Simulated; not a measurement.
**What other settings do to the phonons of Hf2CO2 monolayer**

Aim: a phonon run on Hf2CO2 monolayer at the usual settings, then tests of other inputs against it.

Method: DFT LDA, scalar-relativistic, plane waves, PAW; PAW set soft_1.

### 1. The structure

The cell holds 5 atoms: 1 C, 2 Hf and 2 O. Its edges and angles: a = 3.219 Å, b = 3.219 Å, c = 32.600 Å, α = 90.0°, β = 90.0°, γ = 120.0°. Vacuum lies along c.

### 2. Zone-centre response

The cell comes from relaxations at this level that are not shown. The zone centre comes first: it holds the modes that light can see, as far as symmetry allows. The response to a homogeneous field gives the Born charges and the dielectric tensor, and its change with displacement the Raman tensors.

Contents of input.yaml:

```yaml
crystal:
  lattice:
    - [3.2193228019, 0.0, 0.0]
    - [-1.609661401, 2.7880153294, 0.0]
    - [0.0, 0.0, 32.6]
  atoms:
    - { symbol: C, position: [0.0, 0.0, 0.3067484663] }
    - { symbol: Hf, position: [0.3333333333, 0.6666666667, 0.3484484459] }
    - { symbol: Hf, position: [0.6666666667, 0.3333333333, 0.2650484866] }
    - { symbol: O, position: [0.6666666667, 0.3333333333, 0.3764995059] }
    - { symbol: O, position: [0.3333333333, 0.6666666667, 0.2369974267] }
  periodic: [true, true, false]
kpoints:
  mp_grid: { grid: [12, 12, 1] }
hamiltonian:
  xc: lda
  pseudopotentials: { kind: paw, paw: { folder: soft_1 }, xc_functional: pbe }
scf:
  occupations: { method: fixed }
output:
  eigenvalues: true
phonons:
  method: dfpt
  dielectric: true
  raman: true
```

The run is started by

```
> dft run input.yaml --threads 8 --pin off --max-ram 16384MiB --backend cpu --events-out ev --progress --plain --runs-dir out
```

Numbers of over 12 decimals in the logs are rounded to 6 here.

What it wrote:

```text
Warning: phonons.dielectric: true without phonons.rigid_motions: the static dielectric tensor ε⁰ will be withheld (ε∞, Z* and the rows of modes are given); for a crystal or a slab, whose only rigid motions are the translations, set phonons.rigid_motions: translations
Warning: crystal.symmetry: narrowed to the stabiliser of the run's FFT grids — unitary ops 12 → 6. A phonons.method: dfpt run fills in the rows of the dynamical matrix that it does not solve by its symmetry operations, which is exact only for operations that map its FFT grids onto themselves: filled in by any other, the frequencies could depend on the order in which like atoms are typed, or, by more than the grids' own error, on where the crystal sits among the grids' points. Excluded: 6 operations. The run can therefore solve more perturbations, solve them on more k-points, or both, and cost more. [rest of the remark cut]
Engine: dft, aarch64-unknown-linux-gnu
Pseudopotentials: kind: paw
Pseudopotential: C, paw, valence charge 4, recommended cutoff 420 eV (normal), soft_1/C.paw
Pseudopotential: Hf, paw, valence charge 26, recommended cutoff 420 eV (normal), soft_1/Hf.paw
Pseudopotential: O, paw, valence charge 6, recommended cutoff 420 eV (normal), soft_1/O.paw
Functional definition: SPW92
  exchange = slater_x
  correlation = pw_c
Crystal: 5 atoms, lattice volume = 292.602 Å³
Basis set: ecut = 420 eV, 5809 PW (Γ), exchange–correlation on 48×48×450 points (8 copies of the dense FFT grid, shifted against one another)
Bands: 41, of which v1, the nominal top of the filled ones, is band 34 counted from 1 (33 counted from 0)
Symmetry: 12 space group operations
k-points: 43 of 144 (irreducible under 2 space group operations, time reversal used)
Non-local potential: C, projectors of the file, l = 0: 2, l = 1: 2, l = 2: 1
Non-local potential: Hf, projectors of the file, l = 0: 3, l = 1: 2, l = 2: 2, l = 3: 3
Non-local potential: O, projectors of the file, l = 0: 2, l = 1: 2, l = 2: 1
PAW form: soft (Blöchl's): semilocal exchange-correlation on the pseudo side does not see the compensation charge
PAW frozen core: C, regenerated for the run's functional, and the local potential with it (the file was generated under x = pbe(κ = 0.804, μ = 0.219515), c = pbe(β = 0.066725))
PAW frozen core: Hf, regenerated for the run's functional, and the local potential with it (the file was generated under x = pbe(κ = 0.804, μ = 0.219515), c = pbe(β = 0.066725))
PAW frozen core: O, regenerated for the run's functional, and the local potential with it (the file was generated under x = pbe(κ = 0.804, μ = 0.219515), c = pbe(β = 0.066725))
PAW one-centre angular grid: C, 110 points (default); XC on 64 Gauss nodes
PAW one-centre angular grid: Hf, 590 points (default); XC on 64 Gauss nodes
PAW one-centre angular grid: O, 110 points (default); XC on 64 Gauss nodes
Initial density: superposition of atomic densities (neutral atoms: chi_scale 0, normalization atom)
Initial wavefunctions: pseudopotential atomic-orbital guess
Functional: x = slater, c = lda
SCF iter   1: F=—  HF=-32321.047621 eV  |F-HF|=—  |Δ(HF+E_count)|=         —  Δρ=7.63e-2  dr2=2.16e1  ethr=3.10e-3  ⟨swp⟩=6.1  Hψ=8885  notcnv=0  defer=209
preconditioner: auto → Resta (q_TF=auto, 2.139 Å⁻¹)  ε∞=2.0  [insulator: Δε(μ)=3.110 eV  Ē_g=17.413 eV  n_scr=22 (ndim 8)  ℏωp=17.4 eV  f_vac=0.764  ε∞_Penn≈2.0  vacuum switching on, ρ_ref=2.2e-2 e/Å³]
SCF iter   2: F=—  HF=-32315.779160 eV  |F-HF|=—  |Δ(HF+E_count)|=    5.27e0  Δρ=3.83e-2  dr2=2.78e0  ethr=3.10e-3  ⟨swp⟩=5.0  Hψ=5693  notcnv=0  defer=197
SCF iter   3: F=—  HF=-32315.119468 eV  |F-HF|=—  |Δ(HF+E_count)|=   6.60e-1  Δρ=1.11e-2  dr2=3.28e-1  ethr=3.10e-3  ⟨swp⟩=2.6  Hψ=3509  notcnv=0  defer=187
SCF iter   4: F=—  HF=-32315.056966 eV  |F-HF|=—  |Δ(HF+E_count)|=   6.25e-2  Δρ=8.43e-3  dr2=1.87e-1  ethr=4.82e-4  ⟨swp⟩=3.9  Hψ=4765  notcnv=0  defer=211
SCF iter   5: F=—  HF=-32315.022706 eV  |F-HF|=—  |Δ(HF+E_count)|=   3.43e-2  Δρ=1.35e-3  dr2=5.79e-3  ethr=2.75e-4  ⟨swp⟩=3.1  Hψ=3322  notcnv=0  defer=214
SCF iter   6: F=—  HF=-32315.021798 eV  |F-HF|=—  |Δ(HF+E_count)|=   9.08e-4  Δρ=5.92e-4  dr2=6.22e-4  ethr=8.51e-6  ⟨swp⟩=3.5  Hψ=4856  notcnv=0  defer=214
SCF iter   7: F=—  HF=-32315.021756 eV  |F-HF|=—  |Δ(HF+E_count)|=   4.18e-5  Δρ=1.92e-4  dr2=1.30e-4  ethr=9.14e-7  ⟨swp⟩=3.1  Hψ=4044  notcnv=0  defer=214
SCF iter   8: F=—  HF=-32315.021732 eV  |F-HF|=—  |Δ(HF+E_count)|=   2.44e-5  Δρ=4.59e-5  dr2=5.71e-6  ethr=1.91e-7  ⟨swp⟩=2.8  Hψ=3360  notcnv=0  defer=209
SCF iter   9: F=—  HF=-32315.021579 eV  |F-HF|=—  |Δ(HF+E_count)|=   1.52e-4  Δρ=8.17e-6  dr2=1.57e-7  ethr=8.39e-9  ⟨swp⟩=3.9  Hψ=4616  notcnv=0  defer=205
SCF iter  10: F=—  HF=-32315.021579 eV  |F-HF|=—  |Δ(HF+E_count)|=   8.49e-8  Δρ=2.33e-6  dr2=1.03e-8  ethr=2.31e-10  ⟨swp⟩=3.8  Hψ=4970  notcnv=0  defer=204
[...]
SCF iter  12: F=—  HF=-32315.021579 eV  |F-HF|=—  |Δ(HF+E_count)|=   4.62e-9  Δρ=2.39e-7  dr2=1.95e-10  ethr=1.54e-12  ⟨swp⟩=3.2  Hψ=4274  notcnv=0  defer=203
SCF iter  13: F=-32315.021579 eV  HF=-32315.021579 eV  |F-HF|=2.07e-10  |Δ(HF+E_count)|=  3.64e-11  Δρ=5.14e-8  dr2=5.18e-12  ethr=1.00e-12  ⟨swp⟩=30.0  Hψ=23891  notcnv=0
SCF 1 converged in 13 iterations: F = -32315.021579 eV  dr2 = 5.18e-12
  greatest PAW one-centre occupation: 0.998 electrons in one spin orbital (limit 2), on the Hf atom at site 2 (counted from 0), in its partial waves of l = 3
DFPT response loops at Γ: preconditioner auto → none (the input reference at scf.mixing.eps_inf says where Resta's filter doesn't serve); β = 0.50; Broyden in place of MSR1
── the response to a field inside a basis, on 20×20×2 k-points: an SCF that follows is theirs, and a resumed run solves both again ──
Bands: 35, of which v1, the nominal top of the filled ones, is band 34 counted from 1 (33 counted from 0)
k-points: 210
Initial density: handed on by an earlier stage of this run
Initial wavefunctions: pseudopotential atomic-orbital guess (no wavefunctions were taken with the density)
Eigensolver: Dense (210 Hₖ)
SCF iter   1: F=—  HF=-32314.994358 eV  |F-HF|=—  |Δ(HF+E_count)|=         —  Δρ=1.50e-4  dr2=1.46e-5  ethr=1.00e-1
preconditioner: auto → Resta (q_TF=auto, 2.139 Å⁻¹)  ε∞=2.3  [insulator: Δε(μ)=0.929 eV  Ē_g=14.969 eV  n_scr=22 (ndim 8)  ℏωp=17.4 eV  f_vac=0.778  ε∞_Penn≈2.3  vacuum switching on, ρ_ref=1.6e-2 e/Å³]
SCF iter   2: F=—  HF=-32314.994356 eV  |F-HF|=—  |Δ(HF+E_count)|=   2.82e-6  Δρ=7.26e-5  dr2=7.17e-6  ethr=2.14e-8
SCF iter   3: F=—  HF=-32314.994355 eV  |F-HF|=—  |Δ(HF+E_count)|=   3.23e-7  Δρ=4.19e-5  dr2=1.76e-6  ethr=1.05e-8
SCF iter   4: F=—  HF=-32314.994355 eV  |F-HF|=—  |Δ(HF+E_count)|=   1.09e-7  Δρ=9.31e-6  dr2=2.11e-7  ethr=2.59e-9
SCF iter   5: F=—  HF=-32314.994355 eV  |F-HF|=—  |Δ(HF+E_count)|=   2.61e-8  Δρ=1.98e-6  dr2=1.54e-8  ethr=3.10e-10
SCF iter   6: F=—  HF=-32314.994355 eV  |F-HF|=—  |Δ(HF+E_count)|=  1.46e-11  Δρ=7.81e-7  dr2=2.04e-9  ethr=2.26e-11
SCF iter   7: F=—  HF=-32314.994355 eV  |F-HF|=—  |Δ(HF+E_count)|=  1.46e-11  Δρ=2.27e-7  dr2=1.27e-10  ethr=3.00e-12
SCF iter   8: F=-32314.994355 eV  HF=-32314.994355 eV  |F-HF|=2.15e-10  |Δ(HF+E_count)|=  1.82e-11  Δρ=8.79e-8  dr2=1.26e-11  ethr=1.00e-12
SCF 1 converged in 8 iterations: F = -32314.994355 eV  dr2 = 1.26e-11
DFPT response loops at Γ: mixed as the last ones told, above
DFPT response loops at Γ: mixed as the last ones told, above
SCF converged after 13 iterations
Free energy (F): -32315.021579 eV
Harris-Foulkes:  -32315.021579 eV  (|F-HF|=2.07e-10)
Internal energy: -32315.021579 eV  (E = F + TS)
E sigma→0 (E₀):  -32315.021579 eV
Fermi energy:    -5.549092 eV
--- Per-component energies (eV) ---
  E_band       = -1472.555583
  E_kinetic    = 1239.251313
  E_local      = -308356.581742  (includes V_loc(G=0)·N_el)
  E_nonlocal   = 286.947763
  E_hartree    = 153174.851994
  E_xc         = -717.334861
  E_vxc        = -750.206702  (∫ρ·V_xc dr)
  E_paw        = -15310.601383  (= ΣΔE_a)
  E_vpaw       = -241.671587  (= ΣTr[D̂ρ^β])
  E_aug_tail   = 0.001649  (compensation charges beyond the density's cutoff)
  E_ewald      = 137363.272836
  E_core_change = 5.170851  (= ΣΔE_core)
  E_smearing   = -0.000000  (= −TS)
  E_closure    = -0.000000  (closes the sum)
  Σ components = -32315.021579   (vs F -32315.021579, Δ=0.00e0)
--- Band table (eV; the first three rows and the last of 43) ---
  k-point 0: bands = [... 30 lower, -10.0901, -7.0133, -5.5491, -5.5491, -3.3818, -3.3818, -2.9462, -1.6509 (-1.6509°), ... 3 higher]
  k-point 1: bands = [... 30 lower, -9.9467, -6.8422, -6.1729, -5.8327, -3.4284, -3.0322, -2.8246, -1.5902 (-1.5902°), ... 3 higher]
  k-point 2: bands = [... 30 lower, -9.6675, -7.3267, -6.6065, -6.3170, -3.8212, -2.4264, -2.3977, -1.5257, ... 3 higher]
  k-point 42: bands = [... 30 lower, -9.5321, -8.0963, -8.0172, -7.5564, -3.3471, -2.2009, -1.4401, -1.2778, ... 3 higher]
  ° read free of the cell's end (the report's vacuum.weakly_bound_levels)
--- Phonons (Γ-DFPT): 10 representative perturbations + reference, on 43 of 144 k-points (Σ response iterations 54) ---
  ASR residual: 6.189e-5 → 0.000e0 eV/Å²; symmetrization residual: 1.430e-5 eV/Å²
  The last average, over the group as it would stand without the narrowing to the FFT grids, took up to 1.983e-6 eV/Å² of the zone centre's force constants
  ASR residual per site (eV/Å²): 3.56e-5 5.56e-5 5.52e-5 5.76e-5 6.19e-5
  Γ frequencies (cm⁻¹): 0.00 0.00 0.00 87.90 87.90 180.61 301.77 301.77 447.77 447.77 525.76 527.46 533.29 533.29 737.89
  ε∞ (high-frequency dielectric tensor):
        3.156275     0.000000    -0.000000
        0.000000     3.156275    -0.000000
       -0.000000    -0.000000     1.168079
  α∞ (the layer's polarisability for a field applied outside it; Å, Gaussian; ε∞ is over the cell's 32.600 Å):
        5.593865     0.000000    -0.000000
        0.000000     5.593865    -0.000000
       -0.000000    -0.000000     0.436035
  ε⁰ (static dielectric tensor): not given — the deck does not say what the cell's rigid motions are, and on a molecule in a box or a wire the rigid rotations would enter the sum over the modes at Γ. For a crystal or a slab, whose only rigid motions are the translations, set phonons.rigid_motions: translations.
  Born effective charges Z* (e; rows j = field, columns β = displacement):
    site 0:
        -5.20923   -0.00000    0.00000
        -0.00000   -5.20923    0.00000
         0.00000    0.00000   -0.35130
    site 1:
         6.18887    0.00000   -0.00000
         0.00000    6.18887   -0.00000
        -0.00000   -0.00000    0.58729
    site 2:
         6.18887    0.00000   -0.00000
         0.00000    6.18887   -0.00000
        -0.00000   -0.00000    0.58729
    site 3:
        -3.58425   -0.00000    0.00000
        -0.00000   -3.58425    0.00000
         0.00000    0.00000   -0.41164
    site 4:
        -3.58425   -0.00000   -0.00000
        -0.00000   -3.58425    0.00000
         0.00000    0.00000   -0.41164
  Z* charge neutrality: 4.224e-3 e pre-enforcement
  solved inside a basis spanned on kpoints, on 20×20×2 k-points transformed towards the longest dipole: ε∞ is read to err by 1.4e-2, Z* by 4.9e-2 e (field_mesh: kpoints solves on kpoints); Z* is corrected for what the basis lacks
  Raman tensors (in the event stream and the table raman_tensors.tsv): an entry may err by 3.8e-1 Å², one of the second-order susceptibility by 4.5e-19 pm/V (basis, points and sum rule); their sum over the sites missed zero by 5.329e-15 Å² ahead of its enforcement
  optical modes at Γ without the LO–TO term, one row a degenerate level:
      ω (cm⁻¹)  modes    IR ((D/Å)²/amu)  static Raman (Å⁴/amu)  depolarisation
         87.90      2             0.0000                51.9347           0.750
        180.61      1             0.0000               181.8042           0.117
        301.77      2           190.5096                 0.0000               —
        447.77      2             0.0000                57.8834           0.750
        525.76      1             0.6095                 0.0000               —
        527.46      1             0.0000               387.5810           0.115
        533.29      2             7.6414                 0.0000               —
        737.89      1             0.2054                 0.0000               —
```

Elapsed: 22 min, on 8 threads of Arm Neoverse V2, shared host; peak memory 5.6 GiB.

Numbers from this step:

```yaml
gap_on_the_k_mesh: 0.9001 eV
sum_rule_residual_before_enforcement: 6.19e-5 eV/Å²
miss_of_the_charge_sum_rule: 0.004224 e
estimated_error_of_the_dielectric_tensor: 0.01363
estimated_error_of_the_born_charges: 0.04904 e
point_group: -3m
area_per_atom: 1.795 Å²
highest_optical_mode_at_the_zone_centre_no_lo_to_term: 737.9 cm⁻¹
lowest_optical_zone_centre_mode: 87.9 cm⁻¹
largest_born_charge_third_of_the_trace: 4.322 e
```

Without the LO-TO term. Patterns of degenerate modes are one choice out of their space. Modes at Γ, with each element's share of the kinetic energy:

```csv
mode,frequency (cm⁻¹),symmetry,C %,Hf %,O %
1,0.0,acoustic,3,89,8
2,0.0,acoustic,3,89,8
3,0.0,acoustic,3,89,8
4,87.9,Eg,0,96,4
5,87.9,Eg,0,96,4
6,180.6,A1g,0,91,9
7,301.8,Eu,34,11,55
8,301.8,Eu,34,11,55
9,447.8,Eg,0,4,96
10,447.8,Eg,0,4,96
11,525.8,A2u,0,9,91
12,527.5,A1g,0,9,91
13,533.3,Eu,63,0,37
14,533.3,Eu,63,0,37
15,737.9,A2u,97,2,1
```

Displacements in mode 4 (87.9 cm⁻¹), the largest set to 1:
```
C1   0.00  0.00  0.00
Hf2 -0.36 -1.00  0.00
Hf3  0.36  1.00  0.00
O4  -0.24 -0.67  0.00
O5   0.24  0.67  0.00
```

Displacements in mode 15 (737.9 cm⁻¹), the largest set to 1:
```
C1   0.00  0.00  1.00
Hf2  0.00  0.00 -0.03
Hf3  0.00  0.00 -0.03
O4   0.00  0.00 -0.06
O5   0.00  0.00 -0.06
```

Before it was imposed, the acoustic sum rule was missed by 6.2e-5 eV/Å² and the charge sum rule by 0.0042 e. Small misses are needed for a sound result but don't prove that mesh and cutoff are converged. The lowest optical mode is real, 87.9 cm⁻¹.

(Continued in part 2 of 3.)

[Logs are printed without paths, hosts, clocks, repeated set-up lines and the standing remarks that a program may print on its own settings, such as how far it seeks lower states.]

[Hosts, paths, dates, database ids (printed as entryN), source tags and the programs' standing remarks are cut or masked in the printed files.]
